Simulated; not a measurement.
**H-SiSi-F chair monolayer in a perpendicular field**

What dipole does a perpendicular field induce in the H-SiSi-F chair monolayer, and does the gap follow? A positive field points along +c.

Main program and level: unnamed code; plane-wave DFT, PBE-D3(BJ), built-in PAW.

## Step 1: The starting structure

The cell holds 4 atoms: 1 F, 2 Si and 1 H. Its edges and angles: a = 3.663 Å, b = 3.663 Å, c = 38.640 Å, α = 90.0°, β = 90.0°, γ = 120.0°. Vacuum lies along c.

## Step 2: Relaxing the slab

The starting cell is a guess, so the in-plane lattice and the atoms are relaxed first, with the slab cut off from its images along the normal.

Input file input.yaml:

```yaml
crystal:
  lattice:
    - [3.663, 0.0, 0.0]
    - [-1.8315, 3.1722510541, 0.0]
    - [0.0, 0.0, 38.6399999995]
  atoms:
    - { symbol: F, position: [0.6666666667, 0.3333333333, 0.450310559] }
    - { symbol: Si, position: [0.6666666667, 0.3333333333, 0.4937888199] }
    - { symbol: Si, position: [0.3333333333, 0.6666666667, 0.5129399586] }
    - { symbol: H, position: [0.3333333333, 0.6666666667, 0.549689441] }
  periodic: [true, true, false]
kpoints:
  mp_grid: { grid: [12, 12, 1] }
hamiltonian:
  xc: pbe
  dispersion: d3bj
scf:
  occupations: { method: fermi_dirac, width: 0.05 }
  convergence: { dr2_threshold: 1.0e-09 }
relax:
  f_tol: 0.004
  max_steps: 90
  cell: {}
output:
  write_potential: true
  write_density: true
  volumetric_format: npy
```

Started as:

```console
$ dft run input.yaml --threads 2 --pin off --max-ram 3072MiB --backend cpu --events-out ev --progress --plain --runs-dir out
```

Numbers of over 12 decimals in the logs are rounded to 6 here.

Log:

```text
Warning: relax.cell: scf.convergence.dr2_threshold = 1e-9 eV is looser than the 2.08827558543e-10 eV advised for a relaxation that steers and ends on the stress (1e-10 eV for each atom of the cell: 4, times the square of relax.cell.stress_2d_tol = 0.05 N/m over 13.8 Å (the atoms' height at the walk's start and 5 Å past either face), 3.613e-2 GPa, over a crystal's default 0.05). What an SCF threshold leaves in a stress goes as its square root, and in the free energy as the threshold itself, and one threshold admits the most on a small cell: [figures from the program's tests cut] Set scf.convergence.dr2_threshold to 2.08827558543e-10 eV or tighter. [rest of the remark cut]
Engine: dft, x86_64-unknown-linux-gnu
Pseudopotentials: kind: paw
Pseudopotential: F, paw, valence charge 7, recommended cutoff 420 eV (normal), F.paw
Pseudopotential: Si, paw, valence charge 4, recommended cutoff 420 eV (normal), Si.paw
Pseudopotential: H, paw, valence charge 1, recommended cutoff 420 eV (normal), H.paw
Functional definition: PBE
  parameter kappa = 0.804
  parameter beta = 0.066725
  exchange = pbe_x(kappa = kappa, mu = beta*pi^2/3)
  correlation = pbe_c(beta = beta)
Crystal: 4 atoms, lattice volume = 448.995 Å³
Basis set: ecut = 420 eV, 8697 PW (Γ), exchange–correlation on 50×50×540 points (8 copies of the dense FFT grid, shifted against one another)
Bands: 12, of which v1, the nominal top of the filled ones, is band 8 counted from 1 (7 counted from 0)
Symmetry: 6 space group operations
Space group: P3m1 (ITA 156), of the structure as read, at distance tolerance 7.7e-5 Å
k-points: 19 of 144 (time reversal used)
Non-local potential: F, projectors of the file, l = 0: 2, l = 1: 2, l = 2: 1
Non-local potential: Si, projectors of the file, l = 0: 2, l = 1: 2, l = 2: 2
Non-local potential: H, projectors of the file, l = 0: 2, l = 1: 1
PAW form: soft (Blöchl's): semilocal exchange-correlation on the pseudo side does not see the compensation charge
PAW one-centre angular grid: F, 110 points (default); XC on 64 Gauss nodes
PAW one-centre angular grid: Si, 110 points (default); XC on 64 Gauss nodes
PAW one-centre angular grid: H, 110 points (default); XC on 64 Gauss nodes
Initial density: superposition of atomic densities (neutral atoms: chi_scale 0, normalization atom), corrected by the library's trained network
Initial wavefunctions: pseudopotential atomic-orbital guess
Functional: x = pbe(κ = 0.804, μ = 0.219515), c = pbe(β = 0.066725)
SCF iter   1: F=—  HF=-2096.458920 eV  |F-HF|=—  |Δ(HF+E_count)|=         —  Δρ=1.43e-3  dr2=3.06e-2  ethr=1.77e-3  ⟨swp⟩=12.6  Hψ=2567  notcnv=0
preconditioner: auto → Resta (q_TF=auto, 1.565 Å⁻¹)  ε∞=1.5  [insulator: Δε(μ)=1.538 eV  Ē_g=9.247 eV  σ=0.050 eV  W_gap=1.00  n_scr=18 (ndim 8)  ℏωp=6.6 eV  f_vac=0.829  D(μ)=0.00/eV (n_scr^D=0)  ε∞_Penn≈1.5  vacuum switching on, ρ_ref=6.2e-3 e/Å³]
SCF iter   2: F=—  HF=-2096.456751 eV  |F-HF|=—  |Δ(HF+E_count)|=   2.17e-3  Δρ=9.84e-4  dr2=1.37e-2  ethr=1.92e-4  ⟨swp⟩=4.6  Hψ=679  notcnv=0
SCF iter   3: F=—  HF=-2096.454618 eV  |F-HF|=—  |Δ(HF+E_count)|=   2.13e-3  Δρ=4.37e-4  dr2=1.03e-3  ethr=8.56e-5  ⟨swp⟩=3.5  Hψ=425  notcnv=0
SCF iter   4: F=—  HF=-2096.455185 eV  |F-HF|=—  |Δ(HF+E_count)|=   5.66e-4  Δρ=1.41e-4  dr2=1.08e-4  ethr=6.45e-6  ⟨swp⟩=2.9  Hψ=485  notcnv=0
SCF iter   5: F=—  HF=-2096.455342 eV  |F-HF|=—  |Δ(HF+E_count)|=   1.57e-4  Δρ=4.68e-5  dr2=9.11e-6  ethr=6.72e-7  ⟨swp⟩=2.6  Hψ=457  notcnv=0
SCF iter   6: F=—  HF=-2096.455345 eV  |F-HF|=—  |Δ(HF+E_count)|=   3.01e-6  Δρ=1.89e-5  dr2=1.21e-6  ethr=5.70e-8  ⟨swp⟩=3.1  Hψ=515  notcnv=0
SCF iter   7: F=—  HF=-2096.455350 eV  |F-HF|=—  |Δ(HF+E_count)|=   4.95e-6  Δρ=2.70e-6  dr2=2.53e-8  ethr=7.55e-9  ⟨swp⟩=2.8  Hψ=444  notcnv=0
SCF iter   8: F=—  HF=-2096.455350 eV  |F-HF|=—  |Δ(HF+E_count)|=   1.24e-7  Δρ=6.70e-7  dr2=1.11e-9  ethr=1.58e-10  ⟨swp⟩=2.7  Hψ=422  notcnv=0
SCF iter   9: F=-2096.455350 eV  HF=-2096.455350 eV  |F-HF|=3.41e-11  |Δ(HF+E_count)|=   4.89e-9  Δρ=9.28e-8  dr2=2.54e-11  ethr=6.25e-12  ⟨swp⟩=11.4  Hψ=1788  notcnv=0
SCF 1 converged in 9 iterations: F = -2096.455350 eV  dr2 = 2.54e-11
  greatest PAW one-centre occupation: 0.932 electrons in one spin orbital (limit 2), on the F atom at site 0 (counted from 0), in its partial waves of l = 0
relax step   1: F+E_penalty+E_count = -2096.45535000 eV  Δ(F+E_penalty+E_count) = +0.000e0 eV  max|allowed force component| = 2.359e0 eV/Å  Δτ_max = 0.0000 Å  P = +6.269 N/m  Ω = 448.995 Å³  fix = [c, alpha, beta]  reactions: c +0.000 N/m  (9 SCF iters, accepted)
Crystal: 4 atoms, lattice volume = 476.290 Å³
Basis set: ecut = 420 eV, 9321 PW (Γ), exchange–correlation on 50×50×540 points (8 copies of the dense FFT grid, shifted against one another)
Initial density: handed on by an earlier stage of this run
Initial wavefunctions: those handed on with the density
iter 1 solved again at ethr=1.77e-4 eV; its pass at ethr=3.10e-3 eV (dr2=2.83e-2 eV) is discarded
SCF iter   1: F=—  HF=-2096.731865 eV  |F-HF|=—  |Δ(HF+E_count)|=         —  Δρ=2.33e-3  dr2=2.90e-2  ethr=1.77e-4  ⟨swp⟩=2.2  Hψ=2311  notcnv=0
preconditioner: auto → Resta (q_TF=auto, 1.550 Å⁻¹)  ε∞=1.5  [insulator: Δε(μ)=1.593 eV  Ē_g=9.202 eV  σ=0.050 eV  W_gap=1.00  n_scr=18 (ndim 8)  ℏωp=6.4 eV  f_vac=0.833  D(μ)=0.00/eV (n_scr^D=0)  ε∞_Penn≈1.5  vacuum switching on, ρ_ref=6.1e-3 e/Å³]
SCF iter   2: F=—  HF=-2096.723888 eV  |F-HF|=—  |Δ(HF+E_count)|=   7.98e-3  Δρ=1.02e-3  dr2=4.61e-3  ethr=1.77e-4  ⟨swp⟩=3.4  Hψ=484  notcnv=0
SCF iter   3: F=—  HF=-2096.723139 eV  |F-HF|=—  |Δ(HF+E_count)|=   7.49e-4  Δρ=1.62e-4  dr2=2.22e-4  ethr=2.88e-5  ⟨swp⟩=2.8  Hψ=470  notcnv=0
SCF iter   4: F=—  HF=-2096.723155 eV  |F-HF|=—  |Δ(HF+E_count)|=   1.52e-5  Δρ=7.87e-5  dr2=1.10e-4  ethr=1.39e-6  ⟨swp⟩=2.8  Hψ=423  notcnv=0
SCF iter   5: F=—  HF=-2096.723143 eV  |F-HF|=—  |Δ(HF+E_count)|=   1.12e-5  Δρ=4.23e-5  dr2=6.49e-6  ethr=6.85e-7  ⟨swp⟩=1.8  Hψ=272  notcnv=0
SCF iter   6: F=—  HF=-2096.723211 eV  |F-HF|=—  |Δ(HF+E_count)|=   6.76e-5  Δρ=2.32e-5  dr2=2.31e-6  ethr=4.06e-8  ⟨swp⟩=2.6  Hψ=441  notcnv=0
SCF iter   7: F=—  HF=-2096.723211 eV  |F-HF|=—  |Δ(HF+E_count)|=   9.95e-8  Δρ=4.64e-6  dr2=8.36e-8  ethr=1.44e-8  ⟨swp⟩=2.7  Hψ=427  notcnv=0
SCF iter   8: F=—  HF=-2096.723215 eV  |F-HF|=—  |Δ(HF+E_count)|=   4.40e-6  Δρ=1.16e-6  dr2=4.05e-9  ethr=5.23e-10  ⟨swp⟩=2.7  Hψ=437  notcnv=0
SCF iter   9: F=-2096.723215 eV  HF=-2096.723215 eV  |F-HF|=1.15e-10  |Δ(HF+E_count)|=   1.17e-9  Δρ=2.54e-7  dr2=1.35e-10  ethr=6.25e-12  ⟨swp⟩=11.3  Hψ=1739  notcnv=0
[...]
relax step   5: F+E_penalty+E_count = -2096.79709469 eV  Δ(F+E_penalty+E_count) = -3.270e-3 eV  max|allowed force component| = 1.041e-2 eV/Å  Δτ_max = 0.0148 Å  P = -0.077 N/m  Ω = 503.650 Å³  energy of the carried Pulay correction = -1.179e-2 eV  fix = [c, alpha, beta]  reactions: c -0.000 N/m  (8 SCF iters, accepted)
relax step   6: F+E_penalty+E_count = -2096.79737954 eV  Δ(F+E_penalty+E_count) = -2.848e-4 eV  max|allowed force component| = 5.729e-3 eV/Å  Δτ_max = 0.0017 Å  P = -0.010 N/m  Ω = 502.689 Å³  energy of the carried Pulay correction = -1.159e-2 eV  fix = [c, alpha, beta]  reactions: c -0.000 N/m  (6 SCF iters, accepted)
relax step   7: F+E_penalty+E_count = -2096.79740671 eV  Δ(F+E_penalty+E_count) = -2.718e-5 eV  max|allowed force component| = 2.513e-4 eV/Å  Δτ_max = 0.0002 Å  P = -0.001 N/m  Ω = 502.566 Å³  energy of the carried Pulay correction = -1.157e-2 eV  fix = [c, alpha, beta]  reactions: c -0.000 N/m  (5 SCF iters, accepted)
relax step   8: F+E_penalty+E_count = -2096.82365177 eV  Δ(F+E_penalty+E_count) = -2.625e-2 eV  max|allowed force component| = 6.743e-3 eV/Å  Δτ_max = 0.0000 Å  P = +0.398 N/m  Ω = 502.566 Å³  fix = [c, alpha, beta]  reactions: c +0.000 N/m  stress off target by 3.98e-1 N/m on what of the cell is left free  SCF on the basis re-selected at this cell (its energy is not comparable with the rows above)  (8 SCF iters)
relax step   9: F+E_penalty+E_count = -2096.82449119 eV  Δ(F+E_penalty+E_count) = -8.394e-4 eV  max|allowed force component| = 2.301e-3 eV/Å  Δτ_max = 0.0034 Å  P = +0.096 N/m  Ω = 506.856 Å³  energy of the carried Pulay correction = -8.711e-4 eV  fix = [c, alpha, beta]  reactions: c +0.000 N/m  (7 SCF iters, accepted)
relax step  10: F+E_penalty+E_count = -2096.82430580 eV  Δ(F+E_penalty+E_count) = +1.854e-4 eV  max|allowed force component| = 5.562e-4 eV/Å  Δτ_max = 0.0011 Å  P = +0.002 N/m  Ω = 508.240 Å³  energy of the carried Pulay correction = -1.166e-3 eV  fix = [c, alpha, beta]  reactions: c +0.000 N/m  (7 SCF iters, accepted)
iter 1 solved again at ethr=1.19e-6 eV; its pass at ethr=3.10e-3 eV (dr2=1.90e-4 eV) is discarded
SCF iter   1: F=—  HF=-2096.824866 eV  |F-HF|=—  |Δ(HF+E_count)|=         —  Δρ=3.27e-5  dr2=5.55e-7  ethr=1.19e-6  ⟨swp⟩=4.6  Hψ=3351  notcnv=0
eigensolver tolerance schedule: the retry pair's looser diagonalisation over-reported the residual by 340.69 of it (diagonalisation noise at 0.15 of the residual, at the tolerance the schedule requests for it); recorded, not acted on — ethr = c·dr2/N_el stays at c = 1.0e-1
preconditioner: auto → Resta (q_TF=auto, 1.533 Å⁻¹)  ε∞=1.4  [insulator: Δε(μ)=1.653 eV  Ē_g=9.286 eV  σ=0.050 eV  W_gap=1.00  n_scr=18 (ndim 8)  ℏωp=6.2 eV  f_vac=0.832  D(μ)=0.00/eV (n_scr^D=0)  ε∞_Penn≈1.4  vacuum switching on, ρ_ref=6.3e-3 e/Å³]
SCF iter   2: F=—  HF=-2096.825310 eV  |F-HF|=—  |Δ(HF+E_count)|=   4.44e-4  Δρ=1.50e-5  dr2=1.39e-7  ethr=3.47e-9  ⟨swp⟩=3.4  Hψ=544  notcnv=0
SCF iter   3: F=—  HF=-2096.825454 eV  |F-HF|=—  |Δ(HF+E_count)|=   1.44e-4  Δρ=5.84e-6  dr2=4.71e-8  ethr=8.72e-10  ⟨swp⟩=2.4  Hψ=389  notcnv=0
SCF iter   4: F=—  HF=-2096.825487 eV  |F-HF|=—  |Δ(HF+E_count)|=   3.35e-5  Δρ=1.55e-6  dr2=1.64e-8  ethr=2.95e-10  ⟨swp⟩=2.3  Hψ=396  notcnv=0
iter 5 met the thresholds in force, and the SCF goes on: an eigenvalue changes by 12.61 meV, over its tolerance of 1.10 meV (output.eigenvalues, Limitations)
SCF iter   5: F=-2096.825490 eV  HF=-2096.825489 eV  |F-HF|=5.49e-7  |Δ(HF+E_count)|=   1.76e-6  Δρ=4.49e-7  dr2=4.28e-10  ethr=6.25e-12  ⟨swp⟩=13.6  Hψ=2159  notcnv=0
SCF iter   6: F=-2096.825490 eV  HF=-2096.825490 eV  |F-HF|=1.31e-7  |Δ(HF+E_count)|=   4.19e-7  Δρ=1.19e-7  dr2=3.53e-11  ethr=2.67e-12  ⟨swp⟩=8.2  Hψ=1550  notcnv=0
SCF 11 converged in 6 iterations: F = -2096.825490 eV  dr2 = 3.53e-11
relax step  11: F+E_penalty+E_count = -2096.82548967 eV  Δ(F+E_penalty+E_count) = -1.184e-3 eV  max|allowed force component| = 7.220e-4 eV/Å  Δτ_max = 0.0000 Å  P = +0.009 N/m  Ω = 508.240 Å³  fix = [c, alpha, beta]  reactions: c +0.000 N/m  stress off target by 9.15e-3 N/m on what of the cell is left free  SCF on the basis re-selected at this cell (its energy is not comparable with the rows above)  (6 SCF iters)
basis re-selected at this cell: Δ(F+E_penalty+E_count) = -1.184e-3 eV, ΔP = +0.007 N/m vs the last step (what re-selecting the basis moved, of the pressure what is left beyond the Pulay correction that the steps carried, after the strain that the cell walked since its last selection, with what the two solves' SCF thresholds leave and, on support functions, any second-order correction that the steps lacked; it is no m [...]
WARN: The output density's exchange-correlation potential varies sharply where the density is thin. Do not read a vacuum level from v_tot or v_xc, or from such a field of the output density. On a cell that repeats whose density bears no net charge and no dipole along the vacuum's axis use v_es (v_loc + v_h of the components); under efield.dipole_correction with no amplitude use v_es + v_field, which holds any externa [...]
SCF converged after 6 iterations
an eigenvalue changed by more than its tolerance at an iteration that met the thresholds in force, so the SCF went on 1 time: the last check found none over its tolerance
Free energy (F): -2096.825490 eV
Harris-Foulkes:  -2096.825490 eV  (|F-HF|=1.31e-7)
Internal energy: -2096.825490 eV  (E = F + TS)
E sigma→0 (E₀):  -2096.825490 eV
Fermi energy:    -4.969821 eV
--- Per-component energies (eV) ---
  E_band       = -211.015174
  E_kinetic    = 301.080938
  E_local      = -15316.813071  (includes V_loc(G=0)·N_el)
  E_nonlocal   = 126.229342
  E_hartree    = 7478.220419
  E_xc         = -198.395056
  E_vxc        = -206.245276  (∫ρ·V_xc dr)
  E_paw        = -1226.649231  (= ΣΔE_a)
  E_vpaw       = -71.709063  (= ΣTr[D̂ρ^β])
  E_aug_tail   = 0.000850  (compensation charges beyond the density's cutoff)
  E_ewald      = 6739.868728
  E_disp       = -0.368410  (pairwise vdW)
  E_smearing   = -0.000000  (= −TS)
  E_closure    = 0.000000  (closes the sum)
  Σ components = -2096.825490   (vs F -2096.825490, Δ=0.00e0)
--- Forces (eV/Å), atoms counted from 1 ---
  atom   1  F      0.00000000     0.00000000    -0.00073270
  atom   2  Si    -0.00000000    -0.00000000     0.00043941
  atom   3  Si     0.00000000     0.00000000    -0.00018701
  atom   4  H      0.00000000     0.00000000     0.00043734
  max |Σ_I F_I| component: 4.30e-5 eV/Å
--- 2D stress c σ (N/m, compression-positive) ---
        0.009145       0.000000       0.000000
        0.000000       0.009145      -0.000000
        0.000000      -0.000000       0.000000
  P = ½ c Tr σ = 0.0091 N/m
--- Band table (eV; the first three rows and the last of 19) ---
  k-point 0: bands = [... 4 lower, -10.6307, -9.8505, -5.8177, -5.8177, -4.1644, -2.0338, -1.9581, -1.9581]
  k-point 1: bands = [... 4 lower, -10.6402, -9.8238, -6.4167, -5.9560, -3.8094, -2.1097, -1.7342, -1.6687]
  k-point 2: bands = [... 4 lower, -10.6664, -9.7866, -7.4182, -6.2684, -3.4965, -2.2799, -1.1906, -0.9155]
  k-point 18: bands = [... 4 lower, -10.8673, -10.8038, -8.7023, -8.5232, -2.1234, -1.0082, -0.3854, 0.7703]
  the weakly bound empty levels are not read free of the cell's end (no_gap_told)
--- Relaxed structure (9 steps of the walk, 8 accepted, 2 SCFs on fresh bases) ---
  F+E_penalty+E_count = -2096.82548967 eV   max|allowed force component| = 7.220e-4 eV/Å   (the final SCF, on the basis selected at the relaxed cell)
  cell:  # Å, volume = 508.2403 Å³
    - [3.897182, 0, 0]
    - [-1.948591, 3.375059, 0]
    - [0, 0, 38.6399999995]
  atoms:
    - { symbol: F, position: [0.666667, 0.333333, 0.451269] }
    - { symbol: Si, position: [0.666667, 0.333333, 0.493225] }
    - { symbol: Si, position: [0.333333, 0.666667, 0.511666] }
    - { symbol: H, position: [0.333333, 0.666667, 0.550569] }
```

Run time: 2.6 min. Hardware: 2 threads of Intel Xeon at 2.50GHz (Skylake/Cascade Lake), shared host; peak memory 0.66 GiB; 4.9 min of CPU time.

The steps of the relaxation:

```
step  energy less that of the first step (eV)  largest force component (eV/Å)  volume (Å³)
   1                                   0.0000                          2.3587       449.00
   2                                  -0.2679                          1.2599       476.29
   3                                  -0.3385                          0.1680       501.51
   4                                  -0.3381                          0.2620       501.90
   5                                  -0.3417                          0.0104       503.65
   6                                  -0.3420                          0.0057       502.69
   7                                  -0.3421                          0.0003       502.57
  8*                                  -0.3683                          0.0067       502.57
   9                                  -0.3691                          0.0023       506.86
  10                                  -0.3690                          0.0006       508.24
 11*                                  -0.3701                          0.0007       508.24
```

Relaxation steps marked * repeat the geometry before them on a plane-wave basis chosen anew for their cell, so energy and pressure can jump there. Relaxation step 4 was tried and not accepted.

The run keeps the 6 symmetry operations that it works with, so distortions that break them were not tested.

```
cell as run  before  after  change
      a (Å)   3.663  3.897  +6.4 %
      b (Å)   3.663  3.897  +6.4 %
```

The atoms that moved most (Å, along periodic axes as changes of fractional coordinates times the final cell, across vacuum about the mean position):

```
atom     dx     dy      dz  length
 Si3  0.000  0.000  -0.049   0.049
  F1  0.000  0.000   0.037   0.037
  H4  0.000  0.000   0.034   0.034
 Si2  0.000  0.000  -0.022   0.022
```

The relaxed structure:

```xyz
4
Lattice="3.8972 0.0000 0.0000 -1.9486 3.3751 0.0000 0.0000 0.0000 38.6400" Properties=species:S:1:pos:R:3
F     1.9486    1.1250   17.4370
Si    1.9486    1.1250   19.0582
Si    0.0000    2.2500   19.7708
H     0.0000    2.2500   21.2740
```

The lattice constant a goes from 3.663 to 3.897 Å.

(Part 1 of 2 ends here.)

[Logs are printed without paths, hosts, clocks, repeated set-up lines and the standing remarks that a program may print on its own settings, such as how far it seeks lower states.]

[Hosts, paths, dates, database ids (printed as entryN), source tags and the programs' standing remarks are cut or masked in the printed files.]

[Maps of the electrostatic potential energy from the program leave out the sawtooth potential of an applied field or a dipole correction, so their vacuum need not be flat; planar profiles and work functions include it.]
